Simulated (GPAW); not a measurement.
## ZrSi2N4 monolayer: dipole along the normal against field, fitted and tested on a withheld row

System: ZrSi2N4 monolayer, 4 N, 2 Si and 1 Zr in the cell. Cell as run: a = 3.012, b = 3.012, c = 25.039 Å, angles 90.0, 90.0, 120.0°, 7 atoms. From the study “Screening of a field by ZrSi2N4 monolayer”.

Method: GPAW, PAW setups; layer in a repeated cell with vacuum, relaxation of atoms and in-plane cell; induced dipole against applied field (GPAW 26.7.0). Settings shared by all rows: cutoff 500 eV. The levels nearest the Fermi level on the mesh lie 1.25 eV apart, so the slab is gapped there: the smearing puts the Fermi level inside the gap, and from either face the ionisation energy is the work function plus 0.56 eV. Both are Kohn-Sham levels on the mesh, and semilocal gaps are too small, so the affinity tends to come out too large and the ionisation energy too small. The layer's cell and atoms come from the relaxation; spin-orbit coupling and temperature are left out.

Results; the value marked ? is withheld:

```
field (V/Å)  dipole along the normal (e·Å)
       -0.2                              ?
       -0.1                        -0.0352
      -0.05                        -0.0176
          0                         0.0003
       0.05                         0.0176
        0.1                         0.0352
        0.2                         0.0704
        0.3                         0.1055
```

Choose a law, fit it, and give the withheld dipole along the normal (field = -0.2 V/Å).

**Law.** In a weak field the induced dipole is proportional to the field, so the points should lie on a straight line whose intercept is the permanent dipole. In symbols, p = c0 + c1 F, with dipole along the normal in e·Å.

**Fit.** Least squares on 7 rows: the means are 0.0714286 for F and 0.0251714 for the value; the sums about the means are Sxx = 0.119286 and Sxy = 0.0419443. So c1 = Sxy/Sxx = 0.351629 and c0 = 0.0251714 − c1 × 0.0714286 = 5.5090e-5.

```
field (V/Å)  computed       fit  computed − fit
       -0.1   -0.0352  -0.03511        -0.00009
      -0.05   -0.0176  -0.01753        -0.00007
          0    0.0003   0.00006         0.00024
       0.05    0.0176   0.01764        -0.00004
        0.1    0.0352   0.03522        -0.00002
        0.2    0.0704   0.07038         0.00002
        0.3    0.1055   0.10554        -0.00004
```

The slope, 0.352 e Å²/V, is the response of the cell; times 14.40 eV Å it is a polarisability volume α of 5.06 Å³. Over the cell's area of 7.856 Å², 4πα/A = 8.1 Å, which in a slab model is d (1 − 1/ε).

**Prediction.** At field = -0.2 V/Å the law predicts -0.07027 e·Å. The computed value is -0.0704 e·Å, 0.00013 below the prediction (0.2 % of it). The row lies beyond the fitted rows, so this is an extrapolation. The miss is about equal to the rms residual of the fit, 0.00011.

Measured cost of this study's runs, whether or not they are used above (GPAW, whole script, PBE, ZrSi2N4, 7 atoms, k-mesh 12×12, cutoff 500 eV): 8 runs, 57 s to 3.9 min each, on 1 thread of Arm Neoverse V2, shared host.

[Logs are printed without paths, hosts, clocks, repeated set-up lines and the standing remarks that a program may print on its own settings, such as how far it seeks lower states.]

[Hosts, paths, dates, database ids (printed as entryN), source tags and the programs' standing remarks are cut or masked in the printed files.]
